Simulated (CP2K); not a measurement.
Two runs for the O K edge of phenol. Run A: CP2K XAS_TDP, all-electron GAPW, PBEh(45%), aug-cc-pVDZ, TDA, no relativity. Run B differs in one setting.

First lines with a strength over 0.0015. A:

```tsv
atom	energy (eV)	states	strength, one atom
O1 (bonded to C and H)	530.80	1	0.0192
	531.55	1	0.0101
	532.96	1	0.0077
	533.02	1	0.0056
	533.53	1	0.0122
```

B:

```tsv
atom	energy (eV)	states	strength, one atom
O1 (bonded to C and H)	536.91	1	0.0273
	538.29	1	0.0133
	539.21	1	0.0383
	539.85	1	0.0075
	540.40	1	0.0047
```

Which was it: GW2X switched on, the basis, the functional, scalar relativity switched on?

The functional (functional from PBEh(45%) to PBEh(60%); the lines alone don't name the new value). A functional moves all lines by electronvolts and changes their spacings and strengths. Against PBEh(45%) in aug-cc-pVDZ, the leading line moves by +6.11 eV, to 536.91 eV; the strength of O1's goes from 0.0192 to 0.0273. The next line of O1 over the strength cut lies 1.38 eV higher, against 0.75.

Run times and hardware (CP2K, core-level spectrum, C6H6O, 13 atoms, basis aug-cc-pVDZ), all on 4 threads of Arm Neoverse V2, shared host:

| level | wall time |
| --- | --- |
| PBEh(45%), all-electron | 58 s |
| PBEh(60%), all-electron | 60 s |

[Banner, clock and machine lines of the logs are left out without a mark of their own.]

[Logs are printed without paths, hosts, clocks, repeated set-up lines and the standing remarks that a program may print on its own settings, such as how far it seeks lower states.]

[Hosts, paths, dates, database ids (printed as entryN), source tags and the programs' standing remarks are cut or masked in the printed files.]
